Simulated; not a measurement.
# Electron–phonon scattering in HfTi in the Bh ordering, part 2 of 4

Each step names its level of theory.

So far. Step 2 (Relaxation): The largest force is now zero by symmetry and the largest stress component 0.0013 GPa. The relaxed cell has a = 3.055, c = 4.774 Å (conventional setting).

The structure was built from a prototype and need not be the compound's stable phase.

## 3. Relaxing tightly for phonons

Level of this step: DFT PBEsol, scalar-relativistic, plane waves, PAW.

No force is left; the cell is relaxed once more with another smearing and tight thresholds.

Input file input.yaml:

```yaml
crystal:
  lattice:
    - [3.0553633376, 0.0, 0.0]
    - [-1.5276816688, 2.6460222681, 0.0]
    - [0.0, 0.0, 4.7739073513]
  atoms:
    - { symbol: Hf, position: [0.3333333333, 0.6666666667, 0.25] }
    - { symbol: Ti, position: [0.6666666667, 0.3333333333, 0.75] }
kpoints:
  mp_grid: { grid: [12, 12, 6] }
hamiltonian:
  xc: pbesol
scf:
  occupations: { method: methfessel_paxton, width: 0.2 }
output:
  forces: true
  stress: true
  eigenvalues: true
  write_density: true
  write_potential: true
  elf: true
  volumetric_format: npy
relax:
  adjacent_minimum: "off"
  f_tol: 0.001
  max_steps: 60
  cell: { stress_tol: 0.01 }
```

On the command line:

```
> dft run input.yaml --threads 4 --pin off --max-ram 8192MiB --backend cpu --events-out ev --progress --plain --runs-dir out
```

Numbers of over 12 decimals in the logs are rounded to 6 here.

Output:

```text
[the first part of the log is left out]
  E_xc         = -395.310686
  E_vxc        = -388.558103  (∫ρ·V_xc dr)
  E_paw        = -7830.629459  (= ΣΔE_a)
  E_vpaw       = 1246.441903  (= ΣTr[D̂ρ^β])
  E_aug_tail   = 0.000119  (compensation charges beyond the density's cutoff)
  E_ewald      = -5910.139516
  E_core_change = 1.390476  (= ΣΔE_core)
  E_smearing   = 0.002962  (= −TS)
  E_closure    = 0.000000  (closes the sum)
  Σ components = -18071.814815   (vs F -18071.814815, Δ=0.00e0)
[...]
--- Stress (GPa, compression-positive) ---
        0.000110       0.000000       0.000000
        0.000000       0.000110       0.000000
        0.000000       0.000000      -0.005122
  P = ⅓ Tr σ = -0.0016 GPa (-0.016 kbar)
--- Band table (eV; the first three rows and the last of 76) ---
[...]
--- Relaxed structure (3 steps of the walk, 2 accepted, 1 SCFs on fresh bases) ---
[...]
cell:  # Å, volume = 38.5851 Å³
    - [3.055232, 0.0, 0.0]
    - [-1.527616, 2.645908, 0.0]
    - [0.0, 0.0, 4.773108]
  atoms:
    - { symbol: Hf, position: [0.333333, 0.666667, 0.25] }
    - { symbol: Ti, position: [0.666667, 0.333333, 0.750000] }
```

Wall time 8.1 s (4 threads of Arm Neoverse V1, shared host); peak memory 0.41 GiB; 30 s of CPU time.

Little changed from the start: no atom moved by 0.005 Å and no cell edge by 0.1 %.

Numbers from this step:

```
pressure        : -0.001634 GPa
volume per atom : 19.29 Å³
```

ELF in the ac plane at fractional y = 0.333, with atoms of Ti within 0.2 Å of it. It is the smooth field of the valence electrons, not physical close to the nuclei.

Ten even steps from '_' (0.01) to '@' (0.69):
```
==++****++==--::..::::--::::::::
::==****++--....::==****++--....
..--++**==::..::++%%@@@@%%**--..
..::==++--..::++%%%%####%%@@**::
..::====::..--##@@**::::++%%%%==
::::--==::..==%%@@==____--%%@@++
..::====::..--##@@**::::++%%%%==
..::==++--..::++%%%%####%%@@**::
..--++**==::..::++%%@@@@%%**--..
::==****++--....::==****++--....
==++****++==--::..::::--::::::::
==============----------------==
--::::::::--====++**####****++==
::::::::::::--==**%%@@@@%%##++--
::::::::::::::--**%%@@@@@@**==::
::--====----::--++##@@@@%%**--::
--==++++++--::--==##@@@@%%++--::
--++****++==----==##@@@@%%++--::
--==++++++--::--==##@@@@%%++--::
::--====----::--++##@@@@%%**--::
::::::::::::::--**%%@@@@@@**==::
::::::::::::--==**%%@@@@%%##++--
--::::::::--====++**####****++==
==============----------------==
```
Columns run along a (3.1 Å), rows up along c (4.8 Å). Atoms in or near the plane, at fractional coordinates: Ti at (0.67, 0.75).

Electrostatic potential energy in the ac plane at fractional y = 0.333, with atoms of Ti within 0.2 Å of it. With pseudopotentials it is smooth inside the atoms' cores, unlike the true potential.

Ten even steps from '0' (-21 eV) to '9' (19 eV):
```
9999999887777889
9999998764334578
8999998532111257
8999986310000135
7999985200000014
7999985200000014
7999985200000014
8999986310000135
8999998532111257
9999998764334578
9999999887777889
9999999999999999
9999999999999999
8888889999999999
8776778999999998
7655567899999988
6544467899999987
6544457899999987
6544467899999987
7655567899999988
8776778999999998
8888889999999999
9999999999999999
9999999999999999
```
Columns run along a (3.1 Å; values clipped at the 3rd and 97th percentile), rows up along c (4.8 Å). Atoms in or near the plane, at fractional coordinates: Ti at (0.67, 0.75).

Valence density in the ac plane at fractional y = 0.333, with atoms of Ti within 0.2 Å of it. It is the smooth field of the valence electrons, not physical close to the nuclei.

Ten steps, logarithmic in the rise over the least value, from '_' (0 e/Å³) to '@' (10 e/Å³):
```
________________..::::::::....__
______________..::====++==--::__
____________..--++**######++--..
..__________::==##%%@@@@%%##++--
..________..--**%%@@@@@@@@%%**==
::________..--**%%@@@@@@@@%%##==
..________..--**%%@@@@@@@@%%**==
..__________::==##%%@@@@%%##++--
____________..--++**######++--..
______________..::====++==--::__
________________..::::::::....__
__________________........______
________________________________
..............__________________
..::----::::....................
::--======--::..................
--==++++++==--::..............::
--==++++++==--::..............::
--==++++++==--::..............::
::--======--::..................
..::----::::....................
..............__________________
________________________________
__________________........______
```
Columns run along a (3.1 Å), rows up along c (4.8 Å). Atoms in or near the plane, at fractional coordinates: Ti at (0.67, 0.75).

The largest force is now zero by symmetry and the largest stress component 0.0051 GPa, small enough for phonons.

## 4. Phonons by linear response: q 2×2×1, k 6×6×3

Couplings are defined for a stable lattice alone, so phonons come first.

Input file input.yaml:

```yaml
crystal:
  lattice:
    - [3.0552315352, 0.0, 0.0]
    - [-1.5276157676, 2.6459081239, 0.0]
    - [0.0, 0.0, 4.7731079364]
  atoms:
    - { symbol: Hf, position: [0.3333333333, 0.6666666667, 0.25] }
    - { symbol: Ti, position: [0.6666666667, 0.3333333333, 0.75] }
kpoints:
  mp_grid: { grid: [6, 6, 3] }
hamiltonian:
  xc: pbesol
scf:
  occupations: { method: methfessel_paxton, width: 0.2 }
output:
  eigenvalues: true
phonons:
  method: dfpt
  qmesh: [2, 2, 1]
  temperatures: { t_max: 1000, t_step: 50 }
  qpath:
    path:
      - [[0.0, 0.0, 0.0], [0.5, 0.0, 0.0], [0.33333333, 0.33333333, 0.0], [0.0, 0.0, 0.0], [0.0, 0.0, 0.5], [0.5, 0.0, 0.5], [0.33333333, 0.33333333, 0.5], [0.0, 0.0, 0.5]]
      - [[0.5, 0.0, 0.5], [0.5, 0.0, 0.0]]
      - [[0.33333333, 0.33333333, 0.5], [0.33333333, 0.33333333, 0.0]]
    npoints: 10
```

Output:

```text
[...]
Crystal: 2 atoms, lattice volume = 38.585 Å³
Basis set: ecut = 420 eV, 747 PW (Γ), exchange–correlation on 48×48×64 points (8 copies of the dense FFT grid, shifted against one another)
Bands: 23, of which v1, the nominal top of the filled ones, is band 19 counted from 1 (18 counted from 0)
Symmetry: 12 space group operations
k-points: 14 of 108 (time reversal used)
[...]
SCF iter   1: F=—  HF=-18071.776628 eV  |F-HF|=—  |Δ(HF+E_count)|=         —  Δρ=5.85e-3  dr2=1.64e-2  ethr=1.77e-3  ⟨swp⟩=4.1  Hψ=2414  notcnv=0
automatic band count: the SCF goes on with 27 bands, as 23 were too few: they end inside the smearing window of the response
[...]
SCF iter   2: F=—  HF=-18071.774025 eV  |F-HF|=—  |Δ(HF+E_count)|=   2.60e-3  S|Δr|=    0.00e0  Δρ=3.00e-3  dr2=4.57e-3  ethr=4.31e-5  ⟨swp⟩=1.0  Hψ=490  notcnv=0
[...]
SCF iter  10: F=-18071.773061 eV  HF=-18071.773061 eV  |F-HF|=7.28e-12  |Δ(HF+E_count)|=  1.82e-11  S|Δr|=    0.00e0  Δρ=5.83e-8  dr2=1.19e-12  ethr=1.00e-12  ⟨swp⟩=8.0  Hψ=1712  notcnv=0
SCF 1 converged in 10 iterations: F = -18071.773061 eV  dr2 = 1.19e-12
[...]
phonons: the bands overlap, so this run is a metal and interpolates without the dipole-dipole term. If the crystal is really an insulator or semiconductor, its LO-TO splitting is missing
NSCF: frozen V_eff on 14 k-points
[...]
DFPT response loops at q = (0, 0, 0) (fractional): preconditioner auto → Kerker (q_TF=auto, 2.721 Å⁻¹) (partly filled bands, converged f_vac=0.000); β = 1.00, the filter's whole step (`scf.mixing.beta` (0.50) is not read by the response loops under this deck's `scf.mixing.preconditioner`; to damp them name `kerker` or `kerker_dos`, under which they read `scf.mixing.beta`, and type it under 1.00, their step now; both keys bind the ground state too); Broyden in place of MSR1
[...]
SCF converged after 10 iterations
Stability not checked: this state was not tested for a lower state beside it, because cold or Methfessel-Paxton smearing, or corrected tetrahedra, fill the levels in a way that the test cannot read (fill_not_monotonic; see scf.lower_state_search)
Free energy (F): -18071.773061 eV
[...]
Internal energy: -18071.760284 eV  (E = F + TS)
E sigma→0 (E₀):  -18071.769867 eV
Entropy (-TS):   -0.012776 eV (-6.388 meV/atom)
Fermi energy:    17.463649 eV
[...]
--- Band table (eV; the first three rows and the last of 14) ---
  k-point 0: bands = [... 15 lower, 10.4616, 14.2106, 18.2304, 18.2304, 18.4221, 18.5911, 19.0758, 19.0758, ... 4 higher]
  k-point 1: bands = [... 15 lower, 11.3166, 13.7349, 17.5065, 18.0504, 18.0504, 18.0852, 18.4717, 18.4717, ... 4 higher]
  k-point 2: bands = [... 15 lower, 11.3076, 14.8688, 17.2779, 17.3750, 18.4974, 18.7227, 18.7310, 18.8841, ... 4 higher]
  k-point 13: bands = [... 15 lower, 15.7536, 15.9318, 15.9815, 16.2091, 17.3663, 17.4271, 19.2187, 20.1520, ... 4 higher]
--- Phonons (Γ-DFPT): 4 representative perturbations + reference (Σ response iterations 12) ---
  ASR residual: 2.186e-5 → 0.000e0 eV/Å²; symmetrization residual: 7.490e-6 eV/Å²
  ASR residual per site (eV/Å²): 2.19e-5 1.44e-5
  Γ frequencies (cm⁻¹): 0.00 0.00 0.00 116.03 116.03 158.98
--- Phonons (arbitrary-q DFPT): 2 irreducible q on the 2×2×1 mesh ---
  q = [0.0000, 0.0000, 0.0000] (star 1, of the zone-centre solve; hermiticity 4.27e-6, symmetrization 8.30e-12): -0.00 -0.00 0.00 116.03 116.03 158.98
  q = [0.0000, -0.5000, 0.0000] (star 3, 6 solved perturbations on 26 of 108 k-point pairs; hermiticity 2.27e-7, symmetrization 1.94e-13): 57.08 68.01 144.49 171.62 188.66 189.62
  sum rule: each row above includes the acoustic sum rule's correction from the zone centre's row sums; it moved no ω² by more than (0.29 cm⁻¹)²
  mesh force constants: q→R imaginary residual 1.21e-17; ASR residual 2.186e-5 → 0.000e0 eV/Å²; symmetrization residual 6.217e-15 eV/Å²
  interpolated dispersion: 93 rows × 6 modes
  density of states and harmonic sums: on the 24×24×13 q-mesh, interpolated from the force constants of a 2×2×1 supercell (no non-analytic term)
  largest difference from the sums on the solved wave vectors: F 1.39e-1 eV, S 2.04e-4 and C_V 6.46e-5 eV/K
  zero-point energy: 0.047445 eV/cell   skipped modes (ω ≤ 0): 3   left out of the sums: 6.68e-5 of the cell's modes: C_V's classical limit lies that fraction below 3 k_B per atom; for a crystal, a wire or a layer, F and S can be off by more, and a phonons.interpolated_qmesh denser along its periods is the remedy for the sampling
```

The job ended after 9.4 s (4 threads; peak memory 0.47 GiB).

Reading the cycles: dr2 is the Hartree energy of the density residual (eV), the measure of convergence; HF is the Harris–Foulkes estimate of the energy, which meets the free energy F at convergence.

This step gave:

* zero point energy: 0.04744 eV/cell
* share of imaginary modes in the plain interpolation between solved wavevectors: 0
* highest frequency, solved or plainly interpolated: 190.2 cm⁻¹
* Debye temperature (second moment): 252 K

Solved on the 2×2×1 mesh alone; all other wavevectors are interpolated, and an axis with one point has no dispersion of its own. Phonon branches along the path, in cm⁻¹:

```tsv
point	branch 1	branch 2	branch 3	branch 4	branch 5	branch 6
Γ	0	0	0	116	116	159
halfway	39	46	99	147	159	176
M	57	68	144	172	189	190
halfway	79	84	139	175	188	189
K	89	111	129	178	186	190
halfway	54	60	103	155	166	178
Γ	0	0	0	116	116	159
halfway	35	35	48	111	111	152
A	53	53	73	103	103	141
halfway	78	81	109	130	152	163
L	88	97	145	153	181	188
halfway	88	109	141	162	184	186
H	89	129	129	178	178	186
halfway	82	88	116	139	159	168
A	53	53	73	103	103	141
jump to L	88	97	145	153	181	188
halfway	77	78	145	164	186	188
M	57	68	144	172	189	190
jump to H	89	129	129	178	178	186
halfway	89	120	129	178	185	186
K	89	111	129	178	186	190
```

The phonon branches as a text plot (rows in cm⁻¹):

```
    186 |     ***********                 *******        ********
    178 |    **    ***** *               ***  ****           ****
    170 |   ** ****     * **           **     * * **       **
    162 |***  *          *  ***       **    **     **     *
    155 |    *           **    **     *   **     *   *   *
    147 |   *   **        *      *  **  ****      * * ** ****
    139 |  **  *  **       *      **   * *  ***    *    *
    131 |  *  *     ****   **         * *      ***  **       ****
    123 | *             *   **       * *      * * *  *        *
    115 |*   *       *       ***    **       *     *  *        **
    107 |           * *  *      ***** *     *    *    **
     99 |              *                  **      * *   *
     91 |          ****   *             *********  * *   *   ****
     83 |   *      *   **            *****       ****    *
     75 |         *     *         *****             ***** **
     67 |      ***         *        **               *     **
     59 |  *  * **       *       * **                 **    *
     52 |    ***         *      * **                   **
     44 | *  *            * *    *
     36 |   *              *    *
     28 |  *                 *
     20 |**                 *  *
     12 |*                   * *
      4 |                     *
         Γ      M    K        Γ   A       L    H       A|L M|H  K
```

Lowest modes at the softest wavevector of the mesh. The modes at q = (0.500, 0.000, 0.000) (shares of kinetic energy by element, %):

```tsv
mode	frequency (cm⁻¹)	Hf %	Ti %
1	57.1	77	23
2	68.0	90	10
3	144.5	99	1
4	171.6	23	77
5	188.7	1	99
6	189.6	10	90
```

Displacements in mode 1 (57.1 cm⁻¹), the largest set to 1, in the home cell:
```
Hf1 -0.54  0.94  0.00
Ti2 -0.58  1.00  0.00
```

Displacements in mode 5 (188.7 cm⁻¹), the largest set to 1, in the home cell:
```
Hf1 -0.04 -0.03  0.00
Ti2 -1.00 -0.58  0.00
```

Among the solved wavevectors the lowest mode, translations apart, is 57.1 cm⁻¹, so these are real on this k mesh.

(Continued in part 3 of 4.)

[Logs are printed without paths, hosts, clocks, repeated set-up lines and the standing remarks that a program may print on its own settings, such as how far it seeks lower states.]

[Hosts, paths, dates, database ids (printed as entryN), source tags and the programs' standing remarks are cut or masked in the printed files.]
